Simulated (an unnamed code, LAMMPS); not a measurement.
# Charge trapping in amorphous 21HfO2-79Al2O3 (mol %) (110 atoms), part 3 of 4

Does an extra electron or hole in amorphous 21HfO2-79Al2O3 (mol %) (110 atoms) stay spread out, or do the atoms trap it?

unnamed code; Kohn-Sham DFT, PBE, PAW (set soft_2), plane waves.

The cell: 5 Hf, 38 Al and 67 O. The quench rate of 50 K/ps is many orders above laboratory rates. The network of bonds at the start is that of the classical potential that made the cell. Sampling is at Γ alone, for a cell whose shortest periodic width is 11 Å. The levels lack spin–orbit coupling.

So far. Step 6 (An extra electron, atoms relaxed): The relaxation converged after 3 steps, 0.00837 eV below its start, with a largest force component of 0.023 eV/Å. Step 6 (An extra electron, atoms relaxed): An extra electron, atoms relaxed: the energy stands 9.66 eV above that of the reference, with a moment of 0.86 μB.

## (7) An extra electron, levels at the relaxed geometry

A single point at the new geometry gives levels and spin density.

input.yaml

```yaml
crystal:
  lattice:
    - [10.8017, 0.0, 0.0]
    - [0.0, 10.8017, 0.0]
    - [0.0, 0.0, 10.8017]
  atoms:
    - { symbol: Hf, position: [0.10607, 0.10532, 0.70801] }
    - { symbol: Hf, position: [0.95515, 0.0697, 0.23362] }
    - { symbol: Hf, position: [0.26925, 0.83368, 0.71287] }
    - { symbol: Hf, position: [0.04789, 0.40696, 0.89842] }
    - { symbol: Hf, position: [0.42874, 0.0609, 0.90386] }
    - { symbol: Al, position: [0.02147, 0.73382, 0.26619] }
    [... 98 atom lines left out ...]
    - { symbol: O, position: [0.48531, 0.72628, 0.32536] }
    - { symbol: O, position: [0.7798, 0.67091, 0.95622] }
    - { symbol: O, position: [0.34071, 0.23585, 0.93546] }
    - { symbol: O, position: [0.15903, 0.95069, 0.59377] }
    - { symbol: O, position: [0.14716, 0.67567, 0.69091] }
    - { symbol: O, position: [0.34202, 0.27063, 0.44592] }
total_charge: -1
kpoints:
  mp_grid: { grid: [1, 1, 1] }
hamiltonian:
  xc: pbe
scf:
  occupations: { method: fermi_dirac, width: 0.01 }
  lower_state_search: "off"
output:
  forces: true
  stress: true
  populations: true
  dos:
    method: { smearing: { sigma: 0.08 } }
    de: 0.1
    projected: { site_lists: { Al: [Al], Hf: [Hf], O: [O] } }
  eigenvalues: true
  write_density: true
  write_potential: true
  volumetric_format: npy
magnetization:
  spin_polarized: true
  initial_magnetization: 1
```

The run is started by

```
> dft run input.yaml --threads 4 --pin off --max-ram 8192MiB --backend cpu --events-out ev --progress --plain --runs-dir out
```

Numbers of over 12 decimals in the logs are rounded to 6 here.

Output:

```text
[...]
Crystal: 110 atoms, lattice volume = 1260.307 Å³
Basis set: ecut = 420 eV, 24573 PW (Γ), exchange–correlation on 150×150×150 points (8 copies of the dense FFT grid, shifted against one another)
Bands: 434, of which v1, the nominal top of the filled ones, is band 324 counted from 1 (323 counted from 0)
Symmetry: 1 space group operations
[...]
k-points: 1
[...]
Starting moments: Σ|m| = 1 μB on 110 of 110 sites
[...]
SCF iter   1: F=—  HF=-137277.641333 eV  |F-HF|=—  |Δ(HF+E_count)|=         —  Δρ=5.96e-2 (↑5.96e-2 ↓5.82e-2)  dr2=3.32e2  dr2_m=2.09e-1  M=1.000 μB ∫|m|=1.037 μB  β_m=1.00  ethr=3.10e-3  ⟨swp⟩=6.0  Hψ=3492  notcnv=0  defer=132
[...]
SCF iter  18: F=-137193.763115 eV  HF=-137193.763115 eV  |F-HF|=5.82e-11  |Δ(HF+E_count)|=   9.43e-9  Δρ=2.20e-7 (↑2.20e-7 ↓1.92e-7)  dr2=1.60e-9  dr2_m=1.08e-10  M=0.859 μB ∫|m|=0.910 μB  ethr=1.00e-12  ⟨swp⟩=5.0  Hψ=4097  notcnv=0
SCF 1 converged in 18 iterations: F = -137193.763115 eV  dr2 = 1.60e-9
[...]
SCF converged after 18 iterations
Magnetization: 0.8594 μB (323.9297 up, 323.0703 down)
Absolute magnetization: 0.9103 μB (∫|ρ↑−ρ↓|, with the PAW one-centre terms)
[...]
Per-site moments (μB) at R_I (Å): [(0.00166364, 0.855659), (0.00132087, 0.804056), (0.00690068, 0.848068), (0.00127265, 0.841933), (0.00409773, 0.878909), [...]
Free energy (F): -137193.763115 eV
[...]
Internal energy: -137193.758026 eV  (E = F + TS)
E sigma→0 (E₀):  -137193.760570 eV
Entropy (-TS):   -0.005089 eV (-0.046 meV/atom)
Fermi energy:    9.657365 eV
[...]
--- Forces (eV/Å), atoms counted from 1 ---
  atom   1  Hf     0.00308006     0.00518543     0.00457003
  atom   2  Hf     0.00746227     0.00196361     0.00119818
  atom   3  Hf    -0.00280401     0.01019059    -0.00062793
  atom   4  Hf     0.00084990     0.00897525     0.00187446
  atom   5  Hf     0.01668323    -0.01044497     0.00629660
  atom   6  Al    -0.00580528     0.00462283     0.00186960
  atom   7  Al    -0.00238304    -0.00033953    -0.00129980
  atom   8  Al     0.00627920     0.00443661    -0.00965329
  atom   9  Al     0.00084587    -0.00049636     0.00075040
  atom  10  Al    -0.00062350     0.00578435     0.00369829
  atom  11  Al     0.00623046    -0.00729451     0.01149484
  atom  12  Al     0.00718002     0.00763245     0.00320652
  atom  13  Al     0.00697231    -0.00472247     0.00553324
  atom  14  Al     0.00151531     0.01757343    -0.01198510
[...]
atom 109  O      0.01094169     0.01060540    -0.00268097
  atom 110  O     -0.00261614    -0.00667199     0.00424187
  max |Σ_I F_I| component: 1.29e-4 eV/Å
--- Stress (GPa, compression-positive) ---
       -4.238958       0.779212       0.790716
        0.779196      -3.118155      -0.520896
        0.790728      -0.520896      -2.886591
  P = ⅓ Tr σ = -3.4146 GPa (-34.146 kbar)
--- Band table (eV) ---
[...]
--- Löwdin populations: 110 sites ---
  site symbol       q [e]    m [muB]
     0     Hf     24.4612     0.0244
     1     Hf     24.4384     0.0265
     2     Hf     24.4461     0.0411
[...]
109      O      6.8762     0.0018
  spilling = 0.006704 (of n_electrons = 647.000000)
```

Elapsed: 60 s, on 4 threads of Intel Xeon Platinum 8375C at 2.90GHz (Ice Lake), shared host; peak memory 3.1 GiB; 3.8 min of CPU time.

An extra electron, levels at the relaxed geometry: the energy stands 9.66 eV above that of the reference, with a moment of 0.86 μB.

The levels nearest the highest filled one (over half full), pooled over k-points and spins:

```
level less the highest filled one (eV)  occupation
                                 -3.62           1
                                 -3.49           1
                                 -3.49           1
                                     0        0.93
                                0.0516        0.07
                                 0.626           0
                                 0.663           0
                                 0.732           0
```

Spin density in the ac plane at fractional y = 0.091, with atoms of Hf and Al and O within 0.2 Å of it.

Ten even steps from '_' (-0.96 × 1e-3 e/Å³) to '@' (9.58 × 1e-3 e/Å³), each cell a mean:
```
..................::::..____......______....................
::::............::----..::--..::::::......................::
::::............::--==..----..====--::....................::
................::----::......----::::......................
______............::::::....::::::::::................______
__..::....::........................................________
....::--..............................................______
::..__::::__................................................
--::......__......................__..--::....::::::::::::::
::::..............................__::@@%%....::::::::::::::
..................................__..----....::::::........
............................................::::............
......................................::::::::..__--**::__..
..::............................::::::::::::::....====____..
::::......____..................::::::::::::::..________..::
::::....________....::............::::::::..........__....::
::::....__....__..::::....____....::::::::..................
__......________..........____....::..........__......__....
__..::..........................::::........__..________::--
__..........::::................::::::............____..____
____..........................................::..__........
______..........______..........________....________......__
--==::__......________........__::====..__................__
..::............____..........__..====..__................__
```
Columns run along a (10.8 Å), rows up along c (10.8 Å). Atoms in or near the plane, at fractional coordinates: Hf at (0.11, 0.71), Al at (0.32, 0.22), Al at (0.92, 0.92), O at (0.79, 0.17), O at (0.58, 0.04), O at (0.88, 0.43), O at (0.03, 0.05).

## (8) Neutral at the geometry of the electron

The neutral cell at the new geometry gives the energy of that geometry without the charge.

input.yaml

```yaml
crystal:
  lattice:
    - [10.8017, 0.0, 0.0]
    - [0.0, 10.8017, 0.0]
    - [0.0, 0.0, 10.8017]
  atoms:
    [... the 110 atom lines of step 7 ...]
kpoints:
  mp_grid: { grid: [1, 1, 1] }
hamiltonian:
  xc: pbe
scf:
  occupations: { method: fixed }
output:
  forces: true
  stress: true
  populations: true
  dos:
    method: { smearing: { sigma: 0.08 } }
    de: 0.1
    projected: { site_lists: { Al: [Al], Hf: [Hf], O: [O] } }
  eigenvalues: true
```

Output:

```text
[...]
Crystal: 110 atoms, lattice volume = 1260.307 Å³
Basis set: ecut = 420 eV, 24573 PW (Γ), exchange–correlation on 150×150×150 points (8 copies of the dense FFT grid, shifted against one another)
Bands: 433, of which v1, the nominal top of the filled ones, is band 323 counted from 1 (322 counted from 0)
Symmetry: 1 space group operations
[...]
k-points: 1
[...]
SCF iter   1: F=—  HF=-137203.418219 eV  |F-HF|=—  |Δ(HF+E_count)|=         —  Δρ=2.67e-3  dr2=1.06e-1  ethr=1.77e-3  ⟨swp⟩=5.0  Hψ=1505  notcnv=0  defer=107
[...]
SCF iter   9: F=-137203.417475 eV  HF=-137203.417475 eV  |F-HF|=5.65e-8  |Δ(HF+E_count)|=   9.54e-8  Δρ=2.00e-6  dr2=6.02e-8  ethr=1.55e-11  ⟨swp⟩=14.0  Hψ=2763  notcnv=0
SCF 1 converged in 9 iterations: F = -137203.417475 eV  dr2 = 6.02e-8
[...]
SCF converged after 9 iterations
Free energy (F): -137203.417475 eV
[...]
Internal energy: -137203.417475 eV  (E = F + TS)
E sigma→0 (E₀):  -137203.417475 eV
Fermi energy:    6.147778 eV
[...]
--- Forces (eV/Å), atoms counted from 1 ---
  atom   1  Hf     0.07165111     0.02099835     0.02513796
  atom   2  Hf     0.02359725     0.01217824    -0.03834919
  atom   3  Hf     0.07103483     0.00254246     0.00173779
  atom   4  Hf     0.07647076     0.03051380     0.02532141
  atom   5  Hf    -0.04215879    -0.04039915     0.07895882
  atom   6  Al     0.00423965    -0.02161690    -0.00917926
  atom   7  Al     0.03343695     0.01675924    -0.04289838
  atom   8  Al     0.00422064     0.05130243    -0.03312891
  atom   9  Al     0.02077487    -0.05763115     0.01183116
  atom  10  Al     0.01988460     0.00229138     0.01330357
  atom  11  Al    -0.01891144    -0.12356155    -0.04610981
  atom  12  Al    -0.00158232     0.03570046     0.02623043
  atom  13  Al    -0.05903621     0.19970619    -0.05916690
  atom  14  Al     0.01202130    -0.06655663    -0.07227356
[...]
atom 109  O      0.01608182     0.03241077     0.00430057
  atom 110  O      0.01677504     0.00833552     0.00161775
  max |Σ_I F_I| component: 1.48e-4 eV/Å
--- Stress (GPa, compression-positive) ---
       -4.453525       0.768619       0.821013
        0.768603      -3.385934      -0.475381
        0.821024      -0.475381      -3.217134
  P = ⅓ Tr σ = -3.6855 GPa (-36.855 kbar)
--- Band table (eV) ---
[...]
--- Löwdin populations: 110 sites ---
  site symbol       q [e]
     0     Hf     24.4314
     1     Hf     24.4063
     2     Hf     24.4074
[...]
109      O      6.8742
  spilling = 0.006663 (of n_electrons = 646.000000)
```

It took 23 s on 4 threads; peak memory 1.9 GiB.

Neutral at the geometry of the electron: the energy stands 0.00854 eV above that of the reference.

## (9) An extra hole, atoms held

The electron count changes by one with the atoms held: a vertical process, on a uniform background, with spin and a narrow Fermi–Dirac smearing. Its energy against the neutral cell hangs on the program's zero of potential.

Changes to input.yaml since step 8:

```diff
@@ -6,3 +6,4 @@
   atoms:
-    [... the 110 atom lines of step 7 ...]
+    [... the 110 atom lines of step 4 ...]
+total_charge: 1
 kpoints:
@@ -12,3 +13,4 @@
 scf:
-  occupations: { method: fixed }
+  occupations: { method: fermi_dirac, width: 0.01 }
+  lower_state_search: "off"
 output:
@@ -22 +24,7 @@
   eigenvalues: true
+  write_density: true
+  write_potential: true
+  volumetric_format: npy
+magnetization:
+  spin_polarized: true
+  initial_magnetization: 1
```

Output:

```text
[...]
Crystal: 110 atoms, lattice volume = 1260.307 Å³
Basis set: ecut = 420 eV, 24573 PW (Γ), exchange–correlation on 150×150×150 points (8 copies of the dense FFT grid, shifted against one another)
Bands: 433, of which v1, the nominal top of the filled ones, is band 323 counted from 1 (322 counted from 0)
Symmetry: 1 space group operations
[...]
k-points: 1
[...]
Starting moments: Σ|m| = 1 μB on 110 of 110 sites
[...]
SCF iter   1: F=—  HF=-137305.239719 eV  |F-HF|=—  |Δ(HF+E_count)|=         —  Δρ=6.57e-2 (↑6.53e-2 ↓6.57e-2)  dr2=4.80e2  dr2_m=1.13e-1  M=1.000 μB ∫|m|=1.019 μB  β_m=1.00  ethr=3.10e-3  ⟨swp⟩=6.0  Hψ=3797  notcnv=0  defer=62
[...]
spin=Collinear: Kerker preconditioning applied to the charge; magnetization (m = ρ↑ − ρ↓) channel mixes plain (no charge-response kernel on spin).
SCF iter   2: F=—  HF=-137250.239116 eV  |F-HF|=—  |Δ(HF+E_count)|=         —  Δρ=3.95e-2 (↑3.79e-2 ↓3.95e-2)  dr2=1.31e2  dr2_m=9.96e-2  M=0.277 μB ∫|m|=0.438 μB  β_m=0.30  ethr=3.10e-3  ⟨swp⟩=3.0  Hψ=1698  notcnv=0  defer=190
[...]
SCF iter  15: F=—  HF=-137209.383459 eV  |F-HF|=—  |Δ(HF+E_count)|=   1.48e-2  Δρ=3.37e-3 (↑7.58e-4 ↓3.37e-3)  dr2=3.35e-1  dr2_m=2.67e-2  M=0.999 μB ∫|m|=1.108 μB  β_m=0.30  ethr=5.92e-5  ⟨swp⟩=1.0  Hψ=826  notcnv=0  defer=210
[...]
spin-set hold released at iteration 15 (site moments' squared step at or under half its running peak, from the soft ceiling on): the magnetisation degrees of freedom join the quasi-Newton model from the next iteration; the mixer history was flushed
SCF iter  16: F=—  HF=-137209.387189 eV  |F-HF|=—  |Δ(HF+E_count)|=   3.73e-3  Δρ=3.30e-3 (↑6.54e-4 ↓3.30e-3)  dr2=1.91e-1  dr2_m=3.05e-2  M=0.999 μB ∫|m|=1.107 μB  β_m=0.26  ethr=5.19e-5  ⟨swp⟩=2.0  Hψ=1126  notcnv=0  defer=210
[...]
SCF iter  18: F=—  HF=-137209.381491 eV  |F-HF|=—  |Δ(HF+E_count)|=   3.67e-3  Δρ=1.76e-3 (↑3.95e-4 ↓1.76e-3)  dr2=6.54e-2  dr2_m=9.24e-3  M=1.000 μB ∫|m|=1.104 μB  β_m=0.19  ethr=7.39e-6  ⟨swp⟩=3.5  Hψ=856  notcnv=0  defer=210
[...]
SCF iter  34: F=-137209.378780 eV  HF=-137209.378780 eV  |F-HF|=1.61e-8  |Δ(HF+E_count)|=   3.26e-9  Δρ=1.21e-6 (↑2.65e-7 ↓1.21e-6)  dr2=2.49e-8  dr2_m=5.06e-9  M=1.000 μB ∫|m|=1.105 μB  β_m=0.35  ethr=4.76e-12  ⟨swp⟩=5.0  Hψ=3881  notcnv=0
SCF iter  35: F=-137209.378780 eV  HF=-137209.378780 eV  |F-HF|=1.75e-10  |Δ(HF+E_count)|=   1.22e-9  Δρ=3.06e-7 (↑1.48e-7 ↓3.06e-7)  dr2=2.21e-9  dr2_m=2.96e-10  M=1.000 μB ∫|m|=1.105 μB  ethr=3.86e-12  ⟨swp⟩=5.0  Hψ=3772  notcnv=0
SCF 1 converged in 35 iterations: F = -137209.378780 eV  dr2 = 2.21e-9
[...]
SCF converged after 35 iterations
Magnetization: 0.9997 μB (322.9999 up, 322.0001 down)
Absolute magnetization: 1.1062 μB (∫|ρ↑−ρ↓|, with the PAW one-centre terms)
[...]
Per-site moments (μB) at R_I (Å): [(-1.8075915400393198e-5, 0.856051), (-0.000128196, 0.803862), (-3.574379988421361e-5, 0.847145), (-0.000381064, 0.842647), (-0.00014641, [...]
Free energy (F): -137209.378780 eV
[...]
Internal energy: -137209.368940 eV  (E = F + TS)
E sigma→0 (E₀):  -137209.373860 eV
Entropy (-TS):   -0.009840 eV (-0.089 meV/atom)
Fermi energy:    5.841095 eV
[...]
Σ components = -137209.378780   (vs F -137209.378780, Δ=0.00e0)
--- Forces (eV/Å), atoms counted from 1 ---
  atom   1  Hf     0.02526152    -0.08712668     0.05400551
  atom   2  Hf    -0.00023598    -0.06335286    -0.02928351
  atom   3  Hf    -0.04951915     0.02708664     0.04379309
  atom   4  Hf     0.38538162    -0.12282503    -0.20767013
[...]
atom 110  O      0.23579877    -0.11114940    -0.12188924
  max |Σ_I F_I| component: 1.48e-4 eV/Å
--- Stress (GPa, compression-positive) ---
       -3.571778       0.737629       0.879019
        0.737613      -2.872772      -0.508652
        0.879031      -0.508652      -2.660669
  P = ⅓ Tr σ = -3.0351 GPa (-30.351 kbar)
--- Band table (eV) ---
[...]
--- Löwdin populations: 110 sites ---
  site symbol       q [e]    m [muB]
     0     Hf     24.4184    -0.0001
     1     Hf     24.3923    -0.0016
     2     Hf     24.3970    -0.0003
[...]
109      O      6.8308     0.0902
  spilling = 0.006597 (of n_electrons = 645.000000)
```

Wall time 1.7 min (4 threads); peak memory 3.1 GiB.

An extra hole, atoms held: the energy stands 5.95 eV below that of the reference, with a moment of 1.00 μB.

The levels nearest the highest filled one (over half full), pooled over k-points and spins:

```csv
level less the highest filled one (eV),occupation
-0.076,1
-0.0685,1
-0.0537,0.999
0,0.811
0.029,0.191
3.88,0
3.88,0
4.57,0
```

Spin density in the ac plane at fractional y = 0.091, with atoms of Hf and Al and O within 0.2 Å of it.

Ten even steps from '0' (-0.06 × 1e-2 e/Å³) to '9' (6.64 × 1e-2 e/Å³), each cell a mean:
```
000000000000000000000000000000
000000000000000000000000000000
000000000000000000000000000000
000000000000000000000000000000
000000000000000000000000000000
000000000000000000000000000000
000000000000000000000000000000
000000000000000000000000000000
000000000000000000000000000000
000000000000000000000000000000
000000000000000000000000000000
000000000000000000000000000000
000000000000000000000000000000
000000000000000000000000000000
000001100000000000000000000000
000029920000000000000000000000
000019920000000000000000000000
000000000000000000000000000000
000000000000000000000000000000
000000000000000000000002300000
000000000000000000000003510000
000000000000000000000000000000
000000000000000000000000000000
000000000000000000000000000000
```
Columns run along a (10.8 Å), rows up along c (10.8 Å). Atoms in or near the plane, at fractional coordinates: Hf at (0.11, 0.71), Al at (0.32, 0.22), Al at (0.92, 0.92), O at (0.79, 0.17), O at (0.58, 0.04), O at (0.88, 0.43), O at (0.03, 0.05).

(Continued in part 4 of 4.)

[Logs are printed without paths, hosts, clocks, repeated set-up lines and the standing remarks that a program may print on its own settings, such as how far it seeks lower states.]

[Hosts, paths, dates, database ids (printed as entryN), source tags and the programs' standing remarks are cut or masked in the printed files.]
